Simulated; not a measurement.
# Magnetic state of 1 ML Cr on Ir(111), hcp site, 3 substrate layers from several starts

A self-consistent run ends on one state, which hangs on the start. Several orders of 1 ML Cr on Ir(111), hcp site, 3 substrate layers are therefore started and their energies compared.

Program: an electronic-structure code. Level of theory: r²SCAN; plane-wave spin-polarised DFT, collinear, PAW, relaxation of atoms; PAW set soft_1. Results are calculated unless marked as measured.

## (1) The starting structure

The cell holds 4 atoms: 3 Ir and 1 Cr. Cell: a = 2.709 Å, b = 2.709 Å, c = 20.544 Å, α = 90.0°, β = 90.0°, γ = 120.0°. pseudomorphic film on the measured substrate lattice, hard-sphere layer spacings, unrelaxed, 14 A of vacuum. Vacuum lies along c.

## (2) Coarse relaxation

The free atoms are relaxed at fixed cell.

Input file input.yaml:

```yaml
crystal:
  lattice:
    - [2.709068, 0.0, 0.0]
    - [-1.354534, 2.346121, 0.0]
    - [0.0, 0.0, 20.543893]
  atoms:
    - { symbol: Ir, position: [0.0, 0.0, 0.340734] }
    - { symbol: Ir, position: [0.666667, 0.333333, 0.448403] }
    - { symbol: Ir, position: [0.333333, 0.666667, 0.556072] }
    - { symbol: Cr, position: [0.666667, 0.333333, 0.659266], spin: 2.5 }
magnetization:
  spin_polarized: true
kpoints:
  mp_grid: { grid: [10, 10, 1] }
hamiltonian:
  xc: r2scan
  pseudopotentials: { kind: paw, paw: { folder: soft_1 } }
scf:
  occupations: { method: fermi_dirac, width: 0.1 }
  lower_state_search: "off"
relax:
  adjacent_minimum: "off"
  f_tol: 0.05
  max_steps: 40
```

Run with:

```bash
> dft run input.yaml --threads 4 --pin off --max-ram 8192MiB --backend cpu --events-out ev --progress --plain --runs-dir out
```

Numbers of over 12 decimals in the logs are rounded to 6 here.

The log of the run:

```text
Warning: the atoms were moved onto the symmetric positions of the space group found under crystal.symmetry.tolerance 1.0e-5 (fractional; no operation is sought that the atoms, as they stand in a round, miss by more than twice it, and no atom is moved by as much as it), and the run uses the moved positions. Before a round's move an operation carried an atom to 3.39e-6 Å from where it should land, the largest such dist [...]
Engine: dft, x86_64-unknown-linux-gnu
Pseudopotentials: kind: paw
Pseudopotential: Ir, paw, valence charge 17, recommended cutoff 500 eV (meta_gga), soft_1/Ir.paw
Pseudopotential: Cr, paw, valence charge 14, recommended cutoff 500 eV (meta_gga), soft_1/Cr.paw
Functional definition: r2SCAN
  parameter k0 = 0.174
  parameter k1 = 0.065
  parameter a1 = 4.9479
  exchange = r2scan_x(k0 = k0, k1 = k1, a1 = a1)
  correlation = r2scan_c
Crystal: 4 atoms, lattice volume = 130.573 Å³
Basis set: ecut = 500 eV, 3267 PW (Γ), exchange–correlation on 80×80×600 points (64 copies of the dense FFT grid, shifted against one another)
Bands: 41, of which v1, the nominal top of the filled ones, is band 33 counted from 1 (32 counted from 0)
Symmetry: 6 space group operations
Space group: P3m1 (ITA 156), of the structure as read, at distance tolerance 5.1e-5 Å
Magnetic group: BNS 156.49 (UNI 1279), of the structure as read, at distance tolerance 5.1e-5 Å
k-points: 14 of 100 (time reversal used)
Non-local potential: Ir, projectors of the file, l = 0: 3, l = 1: 2, l = 2: 2, l = 3: 1
Non-local potential: Cr, projectors of the file, l = 0: 3, l = 1: 2, l = 2: 3, l = 3: 1
PAW form: soft (Blöchl's): semilocal exchange-correlation on the pseudo side does not see the compensation charge
PAW frozen core: Ir, regenerated for the run's functional (the file was generated under x = pbe(κ = 0.804, μ = 0.219515), c = pbe(β = 0.066725))
PAW frozen core: Cr, regenerated for the run's functional (the file was generated under x = pbe(κ = 0.804, μ = 0.219515), c = pbe(β = 0.066725))
PAW one-centre angular grid: Ir, 590 points (default); XC on 160 Gauss nodes
PAW one-centre angular grid: Cr, 590 points (default); XC on 160 Gauss nodes
Initial density: superposition of atomic densities (neutral atoms: chi_scale 0, normalization atom)
Starting moments: Σ|m| = 2.5 μB on 1 of 4 sites
Initial wavefunctions: pseudopotential atomic-orbital guess
Functional: x = r2scan, c = r2scan; τ floored in thin density (d = 2e-4 eV/Å³)
SCF iter   1: F=-39021.723290 eV  HF=-39234.069556 eV  |F-HF|=2.12e2  |Δ(HF+E_count)|=         —  Δρ=1.20e-1 (↑1.20e-1 ↓4.51e-2)  dr2=2.16e2  dr2_τ=3.88e-1  dr2_m=2.11e0  M=1.587 μB ∫|m|=1.745 μB  β_m=0.30  ethr=3.10e-3  ⟨swp⟩=8.8  Hψ=5412  notcnv=0
preconditioner: auto → LDOS  [metal: Δε(μ)=0.005 eV  Ē_g=7.184 eV  σ=0.100 eV  W_gap=0.01  n_scr=14 (ndim 8)  ℏωp=18.7 eV  f_vac=0.506  D(μ)=5.67/eV (n_scr^D=48)]
spin=Collinear: LDOS preconditioning applied to the charge; magnetization (m = ρ↑ − ρ↓) channel mixes plain (no charge-response kernel on spin).
SCF iter   2: F=-39161.491828 eV  HF=-39230.723024 eV  |F-HF|=6.92e1  |Δ(HF+E_count)|=    3.35e0  Δρ=5.21e-2 (↑5.21e-2 ↓3.16e-2)  dr2=7.12e1  dr2_τ=4.68e-2  dr2_m=2.39e-1  M=2.014 μB ∫|m|=2.267 μB  β_m=0.30  ethr=3.10e-3  ⟨swp⟩=3.4  Hψ=2744  notcnv=0  defer=12  κ⁻¹=1.0e0(r=1)
SCF iter   3: F=-39223.999404 eV  HF=-39230.228274 eV  |F-HF|=6.23e0  |Δ(HF+E_count)|=   4.95e-1  Δρ=4.80e-2 (↑4.80e-2 ↓1.40e-2)  dr2=7.12e0  dr2_τ=1.05e-1  dr2_m=5.03e-1  M=2.720 μB ∫|m|=3.099 μB  β_m=1.00  ethr=3.10e-3  ⟨swp⟩=3.1  Hψ=2467  notcnv=0  defer=12  κ⁻¹=1.5e-3(r=2)
SCF iter   4: F=-39227.039952 eV  HF=-39230.216789 eV  |F-HF|=3.18e0  |Δ(HF+E_count)|=   1.15e-2  Δρ=2.83e-2 (↑2.83e-2 ↓1.18e-2)  dr2=3.78e0  dr2_τ=1.49e-2  dr2_m=1.07e-1  M=2.862 μB ∫|m|=3.439 μB  β_m=1.00  ethr=3.10e-3  ⟨swp⟩=2.7  Hψ=1920  notcnv=0  defer=8  κ⁻¹=1.4e-3(r=3)
[...]
SCF iter  16: F=-39230.524119 eV  HF=-39230.524081 eV  |F-HF|=3.87e-5  |Δ(HF+E_count)|=   3.68e-5  Δρ=1.17e-4 (↑1.17e-4 ↓7.81e-5)  dr2=3.14e-5  dr2_τ=3.76e-7  dr2_m=4.33e-6  M=3.317 μB ∫|m|=4.225 μB  β_m=1.20  ethr=9.62e-8  ⟨swp⟩=3.0  Hψ=4598  notcnv=0  κ⁻¹=1.2e-4(r=8)
SCF iter  17: F=-39230.524102 eV  HF=-39230.524114 eV  |F-HF|=1.23e-5  |Δ(HF+E_count)|=   3.36e-5  Δρ=9.87e-5 (↑6.29e-5 ↓9.87e-5)  dr2=3.04e-5  dr2_τ=2.41e-7  dr2_m=6.19e-6  M=3.343 μB ∫|m|=4.245 μB  ethr=4.83e-8  ⟨swp⟩=5.8  Hψ=4063  notcnv=0
SCF 1 converged in 17 iterations: F = -39230.524102 eV  dr2 = 3.04e-5
[...]
relax step   1: F+E_penalty+E_count = -39230.52410211 eV  Δ(F+E_penalty+E_count) = +0.000e0 eV  max|allowed force component| = 6.012e-1 eV/Å  Δτ_max = 0.0000 Å  (17 SCF iters, dr2 threshold 6.25e-5 eV, accepted)
[...]
relax step   2: F+E_penalty+E_count = -39230.52186918 eV  Δ(F+E_penalty+E_count) = +2.233e-3 eV  max|allowed force component| = 6.451e-1 eV/Å  Δτ_max = 0.0458 Å  (7 SCF iters, dr2 threshold 2.26e-5 eV, rejected (line search))
[...]
relax step   3: F+E_penalty+E_count = -39230.53557876 eV  Δ(F+E_penalty+E_count) = -1.148e-2 eV  max|allowed force component| = 3.436e-2 eV/Å  Δτ_max = 0.0222 Å  (10 SCF iters, accepted)
NSCF: frozen V_eff on 14 k-points
[...]
spin=Collinear: LDOS preconditioning applied to the charge; magnetization (m = ρ↑ − ρ↓) channel mixes plain (no charge-response kernel on spin).
[...]
SCF 4 converged in 2 iterations: F = -39230.535579 eV  dr2 = 5.42e-8
NSCF: frozen V_eff on 14 k-points
[...]
SCF converged after 2 iterations
Stability not checked: this state was not tested for a lower state beside it, because the mixer in use, unlike msr1, does not test its closes by its own steps (another_mixer; see scf.mixing.algorithm and scf.lower_state_search)
Magnetization: 3.3475 μB (34.1737 up, 30.8263 down)
Absolute magnetization: 4.2026 μB (∫|ρ↑−ρ↓|, with the PAW one-centre terms)
Spin contamination: 0.4924 ħ² per cell (⟨S²⟩ above its minimum at these occupations)
Per-site moments (μB) at R_I (Å): [(-0.067629, 1.104358), (-0.136050, 1.104358), (-0.151793, 1.083314), (3.222471, 1.083314)]
Free energy (F): -39230.535579 eV
Harris-Foulkes:  -39230.535579 eV  (|F-HF|=6.15e-8)
Internal energy: -39230.389658 eV  (E = F + TS)
E sigma→0 (E₀):  -39230.462618 eV
Entropy (-TS):   -0.145921 eV (-36.480 meV/atom)
Fermi energy:    7.212780 eV
--- Per-component energies (eV) ---
  E_band       = -1550.777640
  E_kinetic    = 1920.489342
  E_local      = -76697.145811  (includes V_loc(G=0)·N_el)
  E_nonlocal   = 625.527412
  E_hartree    = 37356.490194
  E_xc         = -759.124882
  E_vxc        = -1003.982057  (∫ρ·V_xc dr)
  E_paw        = -29110.734470  (= ΣΔE_a)
  E_vpaw       = -1172.756121  (= ΣTr[D̂ρ^β])
  E_aug_tail   = 0.001130  (compensation charges beyond the density's cutoff)
  E_vtau       = 64.086181  (kinetic-family band-sum trace: ∫τ·v_τ [+ j·A + Jᵃ·Aᵃ] dr)
  E_ewald      = 27435.330877
  E_core_change = -1.223450  (= ΣΔE_core)
  E_smearing   = -0.145921  (= −TS)
  E_closure    = -0.000000  (closes the sum)
  Σ components = -39230.535579   (vs F -39230.535579, Δ=0.00e0)
--- Forces (eV/Å), atoms counted from 1 ---
  atom   1  Ir     0.00000000     0.00000000     0.00008398
  atom   2  Ir     0.00000000     0.00000000    -0.02492443
  atom   3  Ir     0.00000000    -0.00000000     0.03438023
  atom   4  Cr    -0.00000000    -0.00000000    -0.00954598
  max |Σ_I F_I| component: 6.20e-6 eV/Å
--- Band table (eV; the first three rows and the last of 28) ---
  k-point 0 ↑: bands = [... 29 lower, 5.0688, 5.0688, 5.9230, 5.9230, 5.9744, 6.5174, 6.5174, 7.2677, ... 4 higher]
  k-point 1 ↑: bands = [... 29 lower, 5.0329, 5.2000, 5.4037, 5.8012, 5.9339, 6.0260, 6.4745, 6.8738, ... 4 higher]
  k-point 2 ↑: bands = [... 29 lower, 4.8976, 5.0459, 5.4266, 5.5590, 5.9987, 6.1195, 6.4370, 7.3742, ... 4 higher]
  k-point 13 ↓: bands = [... 29 lower, 7.1223, 7.8195, 8.1704, 8.4449, 9.2458, 9.6701, 10.7949, 12.4478, ... 4 higher]
--- Relaxed structure (3 steps of the walk, 2 accepted, 0 SCFs on fresh bases) ---
  F+E_penalty+E_count = -39230.53557876 eV   max|allowed force component| = 3.436e-2 eV/Å
  atoms:
    - { symbol: Ir, position: [6.499335140155163e-17, -2.7755575615628914e-17, 0.341555] }
    - { symbol: Ir, position: [0.666667, 0.333333, 0.447320] }
    - { symbol: Ir, position: [0.333333, 0.666667, 0.556455] }
    - { symbol: Cr, position: [0.666667, 0.333333, 0.659145] }
```

The job ended after 75 s (4 threads of AMD EPYC 7R43, shared host; peak memory 0.73 GiB; 4.4 min of CPU time).

Step by step:

```tsv
step	energy less that of the first step (eV)	largest force component (eV/Å)
1	0.0000	0.6012
2	0.0022	0.6451
3	-0.0115	0.0344
```

Relaxation step 2 was tried and not accepted.

Forces are held to the 6 operations that the run works with; a distortion that breaks them can't arise in this run.

The atoms that moved most (Å):

```tsv
atom	dx	dy	dz	length
Ir2	0.000	0.000	-0.022	0.022
Ir1	0.000	0.000	0.017	0.017
Ir3	0.000	0.000	0.008	0.008
```

The relaxed structure:

```cif
data_structure
_symmetry_space_group_name_H-M 'P 1'
_symmetry_Int_Tables_number 1
_cell_length_a 2.7091
_cell_length_b 2.7091
_cell_length_c 20.5439
_cell_angle_alpha 90.000
_cell_angle_beta 90.000
_cell_angle_gamma 120.000
_cell_volume 130.57
loop_
_atom_site_label
_atom_site_type_symbol
_atom_site_fract_x
_atom_site_fract_y
_atom_site_fract_z
_atom_site_occupancy
Ir1 Ir 0.00000 0.00000 0.34155 1
Ir2 Ir 0.66667 0.33333 0.44732 1
Ir3 Ir 0.33333 0.66667 0.55645 1
Cr4 Cr 0.66667 0.33333 0.65915 1
```

The relaxation ends 2.9 meV an atom lower, with a largest force component of 0.034 eV/Å.

## (3) Relaxing the structure

Starting from the last geometry, the atoms are relaxed further.

input.yaml, the sections that differ from step 2:

```yaml
crystal:
  lattice:
    - [2.70906759, 0.0, 0.0]
    - [-1.3545338, 2.34612135, 0.0]
    - [0.0, 0.0, 20.543893]
  atoms:
    - { symbol: Ir, position: [0.0, 0.0, 0.3415548] }
    - { symbol: Ir, position: [0.66666667, 0.33333333, 0.44732032] }
    - { symbol: Ir, position: [0.33333333, 0.66666667, 0.55645481] }
    - { symbol: Cr, position: [0.66666667, 0.33333333, 0.65914507], spin: 2.5 }
kpoints:
  mp_grid: { grid: [16, 16, 1] }
relax:
  adjacent_minimum: "off"
  f_tol: 0.01
  max_steps: 60
# magnetization, hamiltonian, scf: as in step 2
```

The log of the run:

```text
[...]
Crystal: 4 atoms, lattice volume = 130.573 Å³
Basis set: ecut = 500 eV, 3267 PW (Γ), exchange–correlation on 80×80×600 points (64 copies of the dense FFT grid, shifted against one another)
Bands: 41, of which v1, the nominal top of the filled ones, is band 33 counted from 1 (32 counted from 0)
Symmetry: 6 space group operations
[...]
k-points: 30 of 256 (time reversal used)
[...]
Starting moments: Σ|m| = 2.5 μB on 1 of 4 sites
[...]
SCF iter   1: F=-39024.238573 eV  HF=-39234.095390 eV  |F-HF|=2.10e2  |Δ(HF+E_count)|=         —  Δρ=1.19e-1 (↑1.19e-1 ↓4.49e-2)  dr2=2.14e2  dr2_τ=3.83e-1  dr2_m=2.08e0  M=1.610 μB ∫|m|=1.764 μB  β_m=0.30  ethr=3.10e-3  ⟨swp⟩=8.8  Hψ=11694  notcnv=0  defer=1
[...]
SCF iter  18: F=-39230.512301 eV  HF=-39230.512300 eV  |F-HF|=5.12e-7  |Δ(HF+E_count)|=   4.94e-6  Δρ=6.76e-6 (↑6.76e-6 ↓6.71e-6)  dr2=1.64e-7  dr2_τ=2.73e-9  dr2_m=6.05e-9  M=3.271 μB ∫|m|=4.246 μB  ethr=2.24e-9  ⟨swp⟩=3.0  Hψ=9875  notcnv=0
SCF 1 converged in 18 iterations: F = -39230.512301 eV  dr2 = 1.64e-7
[...]
relax step   1: F+E_penalty+E_count = -39230.51230097 eV  Δ(F+E_penalty+E_count) = +0.000e0 eV  max|allowed force component| = 4.089e-2 eV/Å  Δτ_max = 0.0000 Å  (18 SCF iters, dr2 threshold 2.50e-6 eV, accepted)
[...]
relax step   2: F+E_penalty+E_count = -39230.51223127 eV  Δ(F+E_penalty+E_count) = +6.970e-5 eV  max|allowed force component| = 5.192e-2 eV/Å  Δτ_max = 0.0077 Å  (8 SCF iters, dr2 threshold 1.05e-7 eV, rejected (line search))
[...]
relax step   4: F+E_penalty+E_count = -39230.51223199 eV  Δ(F+E_penalty+E_count) = +6.913e-5 eV  max|allowed force component| = 5.183e-2 eV/Å  Δτ_max = 0.0077 Å  (8 SCF iters, dr2 threshold 1.04e-7 eV, rejected (line search))
[...]
relax step   5: F+E_penalty+E_count = -39230.51237933 eV  Δ(F+E_penalty+E_count) = -7.821e-5 eV  max|allowed force component| = 1.510e-3 eV/Å  Δτ_max = 0.0032 Å  (7 SCF iters, accepted)
NSCF: frozen V_eff on 30 k-points
[...]
SCF 6 converged in 2 iterations: F = -39230.512379 eV  dr2 = 2.25e-8
[...]
SCF converged after 2 iterations
[...]
Magnetization: 3.2678 μB (34.1339 up, 30.8661 down)
Absolute magnetization: 4.2525 μB (∫|ρ↑−ρ↓|, with the PAW one-centre terms)
[...]
Per-site moments (μB) at R_I (Å): [(-0.101306, 1.105504), (-0.155762, 1.105504), (-0.161117, 1.083392), (3.218079, 1.083392)]
Free energy (F): -39230.512379 eV
[...]
Internal energy: -39230.361856 eV  (E = F + TS)
E sigma→0 (E₀):  -39230.437118 eV
Entropy (-TS):   -0.150523 eV (-37.631 meV/atom)
Fermi energy:    7.196316 eV
[...]
--- Forces (eV/Å), atoms counted from 1 ---
  atom   1  Ir     0.00000000     0.00000000    -0.00059465
  atom   2  Ir     0.00000000     0.00000000     0.00147849
  atom   3  Ir    -0.00000000    -0.00000000    -0.00137357
  atom   4  Cr    -0.00000000    -0.00000000     0.00048373
  max |Σ_I F_I| component: 5.99e-6 eV/Å
--- Band table (eV; the first three rows and the last of 60) ---
  k-point 0 ↑: bands = [... 29 lower, 5.0605, 5.0605, 5.9215, 5.9215, 5.9785, 6.5111, 6.5111, 7.2624, ... 4 higher]
  k-point 1 ↑: bands = [... 29 lower, 5.0534, 5.1154, 5.6497, 5.8587, 5.9522, 6.3921, 6.4944, 6.8137, ... 4 higher]
  k-point 2 ↑: bands = [... 29 lower, 4.9919, 5.2501, 5.2505, 5.7438, 5.7775, 5.9739, 6.4459, 6.9798, ... 4 higher]
  k-point 29 ↓: bands = [... 29 lower, 7.1233, 7.7009, 8.1819, 8.4667, 9.1555, 9.6201, 10.8171, 12.8076, ... 4 higher]
--- Relaxed structure (5 steps of the walk, 3 accepted, 0 SCFs on fresh bases) ---
  F+E_penalty+E_count = -39230.51237933 eV   max|allowed force component| = 1.510e-3 eV/Å
  atoms:
    - { symbol: Ir, position: [-6.47630098387325e-17, 2.7755575719026484e-17, 0.341401] }
    - { symbol: Ir, position: [0.666667, 0.333333, 0.447333] }
    - { symbol: Ir, position: [0.333333, 0.666667, 0.556519] }
    - { symbol: Cr, position: [0.666667, 0.333333, 0.659221] }
```

Elapsed: 2.8 min, on 4 threads; peak memory 0.85 GiB.

No atom moved by 0.005 Å in the relaxation.

[end of part 1 of 2]

[Logs and program files are shortened in this print: banners, set-up blocks, solver, clock and traceback lines can be left out without a mark of their own.]

[Logs are printed without paths, hosts, clocks, repeated set-up lines and the standing remarks that a program may print on its own settings, such as how far it seeks lower states.]

[Hosts, paths, dates, database ids (printed as entryN), source tags and the programs' standing remarks are cut or masked in the printed files.]

[Where a cell is said to come from a database of computed structures, the database is the Materials Project.]
